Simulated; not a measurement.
# Calculated records

## ReSe (built on the sites of a database entry of MnS): the cell at rest

It takes space group F-43m (No. 216, cubic). Conventional cell: a = 5.511 Å, b = 5.511 Å, c = 5.511 Å, α = 90.00°, β = 90.00°, γ = 90.00°. Re has 4 Se at 2.39 Å nearest. Nearest to Se lie 4 Re at 2.39 Å. Farther neighbours and most contacts between anions are not listed.

```yaml
method: DFT r2SCAN, scalar-relativistic, plane waves, PAW
program: unnamed code
settings_of_one_run: cutoff 500 eV, 12×12×12 k-mesh, Methfessel-Paxton occupations, smearing width 0.15 eV
cost: 4 runs, 39 s in all on 4 threads of Arm Neoverse V2, shared host (the runs of this entry)
notes: The structure was built from a prototype and need not be the compound’s stable phase. The runs are without spin polarisation, although the cell has an odd electron count. Spin-orbit coupling is left out, which can matter for the heavy elements here. The starting cell was built on a prototype and not taken from a measurement, so the phase need not exist.
space_group_after_relaxation_within_0p01_a: F-43m
lattice_constant_a: 5.511 Å
lattice_constant_b: 5.511 Å
lattice_constant_c: 5.511 Å
volume_per_atom: 20.9 Å³
```

The forces vanish by symmetry and the pressure is 0.008 GPa, within the tolerances set. The cell now holds 20.93 Å³/atom. The relaxation keeps the symmetry of its start, so it says nothing on stability against lower symmetry.

[Logs are printed without paths, hosts, clocks, repeated set-up lines and the standing remarks that a program may print on its own settings, such as how far it seeks lower states.]

[Hosts, paths, dates, database ids (printed as entryN), source tags and the programs' standing remarks are cut or masked in the printed files.]
